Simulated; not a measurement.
# Sb2Se3 (quintuple layer): band gap by G0W0 on PBE, part 2 of 2

How far does one-shot GW move the PBE gap of Sb2Se3 (quintuple layer)?

PBE, then G0W0 on it, plane waves, PAW. Known limits of the many-body steps: not at the basis limit; coarse mesh for a sheet; no spin-orbit coupling.

So far. Step 3 (The PBE band structure): The gap is indirect, with the least direct gap 0.35 eV higher.

### 4. One-shot GW

Now the one-shot GW correction: screening in the RPA, then the self-energy of the levels asked for. This step takes PAW set soft_1 files.

This step: G0W0 on PBE, plane waves, PAW; PAW set soft_1.

Input file input.yaml:

```yaml
crystal:
  lattice:
    - [4.0634055082, 0.0, 0.0]
    - [-2.0317027541, 3.519012396, 0.0]
    - [0.0, 0.0, 37.0]
  atoms:
    - { symbol: Se, position: [0.0, 0.0, 0.5] }
    - { symbol: Sb, position: [0.3333333333, 0.6666666667, 0.5511895415] }
    - { symbol: Sb, position: [0.6666666667, 0.3333333333, 0.4488104585] }
    - { symbol: Se, position: [0.6666666667, 0.3333333333, 0.5932210228] }
    - { symbol: Se, position: [0.3333333333, 0.6666666667, 0.4067789772] }
  periodic: [true, true, false]
kpoints:
  mp_grid: { grid: [6, 6, 1] }
hamiltonian:
  xc: pbe
  pseudopotentials: { kind: paw, paw: { folder: soft_1 } }
scf:
  occupations: { method: fixed }
  convergence: { dr2_threshold: 1.0e-10 }
gw:
  n_empty_bands: 629
  ecut_chi: 65.0
  qp_bands: [v2, c2]
  qp_kpoints: band_edges
  screening: { model: contour_deformation }
```

Command:

```sh
> dft run input.yaml --threads 4 --pin off --max-ram 17510MiB --backend cpu --events-out ev --progress --plain --runs-dir out
```

Numbers of over 12 decimals in the logs are rounded to 6 here.

The log of the run:

```text
[...]
Crystal: 5 atoms, lattice volume = 529.069 Å³
Basis set: ecut = 420 eV, 10299 PW (Γ)
Bands: 47, of which v1, the nominal top of the filled ones, is band 39 counted from 1 (38 counted from 0)
Symmetry: 12 space group operations
[...]
k-points: 7 of 36
[...]
SCF iter   1: F=—  HF=-29378.298271 eV  |F-HF|=—  |Δ(HF+E_count)|=         —  Δρ=1.44e-2  dr2=2.58e0  ethr=3.10e-3  ⟨swp⟩=6.7  Hψ=1148  notcnv=0  defer=37
[...]
SCF iter  12: F=-29377.711314 eV  HF=-29377.711314 eV  |F-HF|=1.60e-10  |Δ(HF+E_count)|=  2.00e-10  Δρ=3.96e-8  dr2=4.15e-11  ethr=1.00e-12  ⟨swp⟩=22.9  Hψ=1915  notcnv=0
SCF 1 converged in 12 iterations: F = -29377.711314 eV  dr2 = 4.15e-11
[...]
G₀W₀ screening: q 1/7
[... further progress lines ...]
SCF converged after 12 iterations
Free energy (F): -29377.711314 eV
[...]
Internal energy: -29377.711314 eV  (E = F + TS)
E sigma→0 (E₀):  -29377.711314 eV
Fermi energy:    -5.628601 eV
[...]
--- Band table (eV; the first three rows and the last of 7) ---
  k-point 0: bands = [... 35 lower, -6.6106, -6.6106, -6.4925, -5.8556, -4.9512, -3.9275, -3.9275, -3.1052, ... 4 higher]
  k-point 1: bands = [... 35 lower, -7.2571, -6.5201, -5.9900, -5.6286, -4.2430, -3.5610, -3.4730, -3.0286, ... 4 higher]
  k-point 2: bands = [... 35 lower, -7.3266, -7.0564, -6.6702, -5.7281, -4.2233, -3.2467, -2.9511, -2.3663, ... 4 higher]
  k-point 6: bands = [... 35 lower, -8.2561, -7.3233, -6.0366, -6.0366, -3.6335, -2.7912, -2.7912, -1.5312, ... 4 higher]
--- G₀W₀: contour deformation, 7 samples at zero and on the imaginary axis and 2 off it, 36 q-points, 629 empty bands' worth ---
  eigenvalues of the whole cell's RPA ε∞ on this k-mesh (on a slab, of 1 + 4πα/V) = 1.2350, 5.9579, 5.9579; static W/v taken at q = 0 is 0.354295
  bands read: the sum over 668 bands ends inside a degenerate multiplet in 1 slot, whose members it reads at an even weight; the widest, k=6: bands 668 to 669 (counted from 1) at 1/2 each
  gw.qp_kpoints: band_edges: 7 of 7 stored k-points solved, in 1 pass; an edge of the gap read off the rows below is read off those points alone
    ik  band        ε_KS         Σx   Σc(E_QP)       V_xc       Z   E_QP_lin       E_QP  E_QP is
     0    38     -6.4925   -15.7790     1.5566   -13.9789  0.6900    -6.7386    -6.7359  root
     0    39     -5.8556   -14.6162     0.2850   -14.2209  0.7212    -5.9662    -5.9659  root
     0    40     -4.9512    -9.5778    -2.9379   -12.7723  0.7425    -4.6930    -4.6946  root
     0    41     -3.9275   -10.1537    -2.9793   -13.4229  0.7286    -3.6351    -3.6375  root
     1    38     -5.9900   -15.2713     0.7632   -14.3379  0.7174    -6.1611    -6.1603  root
     1    39     -5.6286   -16.1380     0.9745   -15.0189  0.7129    -5.7738    -5.7733  root
     1    40     -4.2430   -10.0683    -2.9977   -13.3584  0.7322    -3.9484    -3.9506  root
     1    41     -3.5610   -10.4220    -3.0802   -13.8191  0.7226    -3.2410    -3.2441  root
     2    38     -6.6702   -16.8191     1.9476   -14.6205  0.6961    -6.9234    -6.9212  root
     2    39     -5.7281   -15.4533     0.7846   -14.5152  0.7160    -5.8822    -5.8815  root
     2    40     -4.2233    -9.7322    -2.9886   -12.9822  0.7316    -3.9601    -3.9619  root
     2    41     -3.2467   -10.4515    -3.1878   -13.9675  0.7167    -2.9146    -2.9185  root
     3    38     -6.7719   -16.7713     1.9918   -14.5218  0.6942    -7.0320    -7.0296  root
     3    39     -6.0754   -15.1864     0.9107   -14.0912  0.7120    -6.2612    -6.2600  root
     3    40     -4.2068    -9.5847    -3.0433   -12.8829  0.7303    -3.9502    -3.9519  root
     3    41     -3.2203   -10.3527    -3.1955   -13.8705  0.7165    -2.8942    -2.8980  root
     4    38     -5.9348   -16.2363     1.1523   -14.9064  0.7124    -6.1134    -6.1124  root
     4    39     -5.7364   -15.8720     0.9700   -14.7391  0.7147    -5.9000    -5.8993  root
     4    40     -3.7863   -10.0531    -3.0776   -13.4277  0.7273    -3.4864    -3.4893  root
     4    41     -3.4912   -10.4285    -3.1652   -13.9251  0.7191    -3.1563    -3.1598  root
     5    38     -6.4407   -16.2067     1.6392   -14.3321  0.6984    -6.6782    -6.6762  root
     5    39     -5.7690   -16.0396     1.0361   -14.8391  0.7146    -5.9341    -5.9334  root
     5    40     -3.6076    -9.8171    -3.1656   -13.2793  0.7238    -3.3083    -3.3110  root
     5    41     -3.4313   -10.0746    -3.2395   -13.6239  0.7176    -3.1180    -3.1215  root
     6    38     -6.0366   -16.1642     1.3525   -14.6085  0.7080    -6.2411    -6.2398  root
     6    39     -6.0366   -16.1642     1.3525   -14.6085  0.7080    -6.2411    -6.2398  root
     6    40     -3.6335    -9.6395    -3.1784   -13.1133  0.7246    -3.3354    -3.3380  root
     6    41     -2.7912   -10.4107    -3.4735   -14.2341  0.7027    -2.4368    -2.4412  root
```

It took 8.7 min on 4 threads of Arm Neoverse V2, shared host; peak memory 5.5 GiB.

This step gave:

* bands summed: 668
* plane waves in the screening matrix: 655
* q-points in the mesh: 36
* G0W0 gap on the mesh: 1.079 eV
* k of the valence top: 0, 0.1667, 0
* k of the conduction bottom: 0, 0, 0
* starting gap on the mesh: 0.6774 eV
* Z at the valence top: 0.7129
* Z at the conduction bottom: 0.7425
* least direct G0W0 gap on the computed points: 1.271 eV

The gap on the mesh goes from 0.68 eV to 1.08 eV, a correction of +0.40 eV. Between the two edge states, bare exchange in place of the xc potential would open the gap by 4.31 eV, and correlation takes back 3.91 eV. The start differs from the 0.55 eV found before because this mesh misses an edge.

Limits: finite bands, cutoff and mesh; coarse mesh for a sheet; no spin-orbit coupling. v1 is the top filled band, c1 the lowest empty one. The levels before and after the correction (eV, zero at the valence-band top of each column):

|  | conduction bottom | valence top |
| --- | --- | --- |
| Kohn-Sham | 0.68 | 0.00 |
| G0W0 | 1.08 | 0.00 |

|  | level | occupation | energy (eV) |
| --- | --- | --- | --- |
| Kohn-Sham | Γ v2 | 2 | -0.864 |
| Kohn-Sham | Γ v1 | 2 | -0.227 |
| Kohn-Sham | Γ c1 | 0 | 0.677 |
| Kohn-Sham | Γ c2 | 0 | 1.701 |
| Kohn-Sham | (0 0.167 0) v2 | 2 | -0.361 |
| Kohn-Sham | (0 0.167 0) v1 | 2 | 0.000 |
| Kohn-Sham | (0 0.167 0) c1 | 0 | 1.386 |
| Kohn-Sham | (0 0.167 0) c2 | 0 | 2.068 |
| G0W0 | Γ v2 | 2 | -0.963 |
| G0W0 | Γ v1 | 2 | -0.193 |
| G0W0 | Γ c1 | 0 | 1.079 |
| G0W0 | Γ c2 | 0 | 2.136 |
| G0W0 | (0 0.167 0) v2 | 2 | -0.387 |
| G0W0 | (0 0.167 0) v1 | 2 | 0.000 |
| G0W0 | (0 0.167 0) c1 | 0 | 1.823 |
| G0W0 | (0 0.167 0) c2 | 0 | 2.529 |

The parts of the quasiparticle energy at the two band edges (eV; QP = start + Σx + Σc − Vxc):

| run | edge | start | Σx | Σc | Vxc | Z | QP |
| --- | --- | --- | --- | --- | --- | --- | --- |
| G0W0 | valence top | -5.63 | -16.14 | 0.97 | -15.02 | 0.71 | -5.77 |
| G0W0 | conduction bottom | -4.95 | -9.58 | -2.94 | -12.77 | 0.74 | -4.69 |

### 5. What spin-orbit coupling does to the gap

Spin-orbit coupling can split or shift the edges; a non-collinear run measures by how much.

This step: DFT, PBE with spin-orbit coupling, plane waves, PAW; PAW set soft_1.

Edit input.yaml of step 4 so:

```diff
@@ -14,13 +14,21 @@
   mp_grid: { grid: [6, 6, 1] }
+  band_path:
+    path:
+      - [0, 0, 0]
+      - [0.5, 0, 0]
+      - [0.3333333333333, 0.3333333333333, 0]
+      - [0, 0, 0]
+    npoints: 10
 hamiltonian:
   xc: pbe
-  pseudopotentials: { kind: paw, paw: { folder: soft_1 } }
+  pseudopotentials: { kind: paw_fr, paw: { folder: soft_1 } }
 scf:
-  occupations: { method: fixed }
-  convergence: { dr2_threshold: 1.0e-10 }
-gw:
-  n_empty_bands: 629
-  ecut_chi: 65.0
-  qp_bands: [v2, c2]
-  qp_kpoints: band_edges
-  screening: { model: contour_deformation }
+  occupations: { method: fermi_dirac, width: 0.02 }
+  n_extra_bands: 10
+magnetization:
+  noncollinear: true
+  spin_orbit: true
+output:
+  eigenvalues: true
+  forces: true
+  stress: true
```

The log of the run:

```text
[...]
non-collinear run that drives no moment, with spin-orbit: no starting moment large enough to seed its density (crystal.atoms[].spin), no starting occupations that ask for one, no magnetisation constraint and no magnetic field, so the semilocal B_xc is pinned to zero
Crystal: 5 atoms, lattice volume = 529.069 Å³
Basis set: ecut = 420 eV, 10299 PW (Γ), exchange–correlation on 60×60×500 points (8 copies of the dense FFT grid, shifted against one another)
Bands: 88, of which v1, the nominal top of the filled ones, is band 78 counted from 1 (77 counted from 0)
Symmetry: 12 space group operations + 12 with time reversal
[...]
k-points: 7 of 36
Projection manifold: j_resolved (fully-relativistic pseudo-atomic orbitals)
[...]
SCF iter   1: F=—  HF=-29383.559002 eV  |F-HF|=—  |Δ(HF+E_count)|=         —  Δρ=1.42e-2  dr2=2.47e0  dr2_m=0.00e0 (ungated)  ethr=3.10e-3  |M|=0.00e0 ∫|m|=0.00e0 μB  |m|>n=0.0e0 m-floor=0.0e0 τ_xc=0.0e0  β_m=0.30  ⟨swp⟩=11.9  Hψ=1873  notcnv=0
[...]
spin=Noncollinear: Resta preconditioning applied to the charge; magnetization (m_x, m_y, m_z) channels mix plain (no charge-response kernel on spin).
SCF iter   2: F=—  HF=-29383.073226 eV  |F-HF|=—  |Δ(HF+E_count)|=   4.86e-1  Δρ=7.53e-3  dr2=5.53e-1  dr2_m=0.00e0 (ungated)  ethr=3.10e-3  |M|=0.00e0 ∫|m|=0.00e0 μB  |m|>n=0.0e0 m-floor=0.0e0 τ_xc=0.0e0  β_m=0.37  ⟨swp⟩=3.0  Hψ=413  notcnv=0  defer=18
[...]
SCF iter   9: F=-29382.993174 eV  HF=-29382.993174 eV  |F-HF|=1.14e-8  |Δ(HF+E_count)|=   5.93e-7  Δρ=2.14e-6  dr2=2.60e-8  dr2_m=0.00e0 (ungated)  ethr=1.28e-10  |M|=0.00e0 ∫|m|=0.00e0 μB  |m|>n=0.0e0 m-floor=0.0e0 τ_xc=0.0e0  ⟨swp⟩=14.9  Hψ=1816  notcnv=0
SCF 1 converged in 9 iterations: F = -29382.993174 eV  dr2 = 2.60e-8
[...]
SCF converged after 9 iterations
Magnetization: |M| = 0.0000 μB,  M = (+0.0000, +0.0000, +0.0000) μB
Absolute magnetization: 0.0000 μB (∫|m|)
  site 0: m = (+0.0000, +0.0000, +0.0000) μB, |m| = 0.0000 μB  (R = 1.24 Å)
  site 1: m = (+0.0000, +0.0000, +0.0000) μB, |m| = 0.0000 μB  (R = 1.16 Å)
  site 2: m = (+0.0000, +0.0000, +0.0000) μB, |m| = 0.0000 μB  (R = 1.16 Å)
  site 3: m = (+0.0000, +0.0000, +0.0000) μB, |m| = 0.0000 μB  (R = 1.16 Å)
  site 4: m = (+0.0000, +0.0000, +0.0000) μB, |m| = 0.0000 μB  (R = 1.16 Å)
Free energy (F): -29382.993174 eV
[...]
Internal energy: -29382.993174 eV  (E = F + TS)
E sigma→0 (E₀):  -29382.993174 eV
Entropy (-TS):   -0.000000 eV (-0.000 meV/atom)
Fermi energy:    -5.295943 eV
[...]
--- Forces (eV/Å), atoms counted from 1 ---
  atom   1  Se     0.00000000     0.00000000     0.00000000
  atom   2  Sb    -0.00000000    -0.00000000    -0.00556309
  atom   3  Sb     0.00000000     0.00000000     0.00556309
  atom   4  Se     0.00000000     0.00000000     0.01170741
  atom   5  Se     0.00000000    -0.00000000    -0.01170741
  max |Σ_I F_I| component: 3.47e-18 eV/Å
--- 2D stress c σ (N/m, compression-positive) ---
        0.030377       0.000000       0.000000
        0.000000       0.030377       0.000000
        0.000000       0.000000       0.000000
  P = ½ c Tr σ = 0.0304 N/m
--- Band table (eV; the first three rows and the last of 7) ---
  k-point 0: bands = [... 74 lower, -6.4332, -6.4332, -5.8282, -5.8282, -5.0258, -5.0258, -4.0763, -4.0763, ... 6 higher]
  k-point 1: bands = [... 74 lower, -5.9831, -5.9831, -5.6021, -5.6021, -4.3089, -4.3089, -3.5448, -3.5448, ... 6 higher]
  k-point 2: bands = [... 74 lower, -6.6429, -6.6429, -5.7060, -5.7060, -4.2543, -4.2543, -3.2487, -3.2487, ... 6 higher]
  k-point 6: bands = [... 74 lower, -6.0311, -6.0311, -6.0250, -6.0250, -3.6530, -3.6530, -2.9133, -2.9133, ... 6 higher]
```

The job ended after 93 s (4 threads; peak memory 3.1 GiB; 6.1 min of CPU time).

Numbers from this step:

```
filled bands                    : 78
gap                             : 0.4611 eV
valence top at                  : k = (0.250, 0.000, 0.000)
conduction bottom at            : Γ
least direct gap                : 0.8024 eV
cell height                     : 37.00 Å
thickness between outer atoms   : 6.898 Å
ionisation potential (top face) : 5.487 eV
electron affinity (top face)    : 5.026 eV
```

The gap stands −0.09 eV against PBE.

With spin-orbit coupling the PBE gap goes from 0.555 eV to 0.461 eV, a change of −0.094 eV, read at the same corners and edge points and on the mesh. Added to the G0W0 gap, 1.079 eV, it gives 0.985 eV.

### 6. What came out

| Property | Result |
| --- | --- |
| PBE gap | 0.55 eV, indirect |
| G0W0 gap on the mesh | 1.08 eV, from k = (0.000, 0.167, 0.000) to k = Γ |
| with the spin-orbit change | 0.99 eV |
| GW settings | 6×6×1 mesh, 629 empty bands, screening to 65 eV, PAW set soft_1 files |
| known limits | not at the basis limit; coarse mesh for a sheet |

The starting gap on the GW mesh lies 0.12 eV above that of the first step, which used other files or more points, so the gap over the zone is lower by roughly that much. The correction moves the gap on the mesh from 0.68 eV to 1.08 eV (+0.40 eV): the valence edge shifts by −0.14 eV and the conduction edge by +0.26 eV on the run's own scale; in a sheet such absolute shifts are far from their band limit. Z is 0.71 and 0.74 at the edges, as usual for well-defined quasiparticles. The GW step took 8.7 min, about 86 times the 6 s of the PBE step. The run is at finite bands, cutoff and mesh; with a second rung (331 bands and 39 eV gave 1.00 eV, 668 bands and 65 eV 1.08 eV), a line in one over the bands estimates the limit at 1.16 eV on this mesh. The mesh in the plane is coarse for a sheet; gap and any exciton binding can still move on denser ones.

[Paths, hosts, dates, memory and timing lines, banners, echoed tables and standing remarks are left out of the program output.]

[Logs are printed without paths, hosts, clocks, repeated set-up lines and the standing remarks that a program may print on its own settings, such as how far it seeks lower states.]

[Runs of the session that timed out or met a known fault of the program may be left out.]

[Cells called generated may have been cut or substituted from an entry of the Crystallography Open Database or the Materials Project.]

[Hosts, paths, dates, database ids (printed as entryN), source tags and the programs' standing remarks are cut or masked in the printed files.]
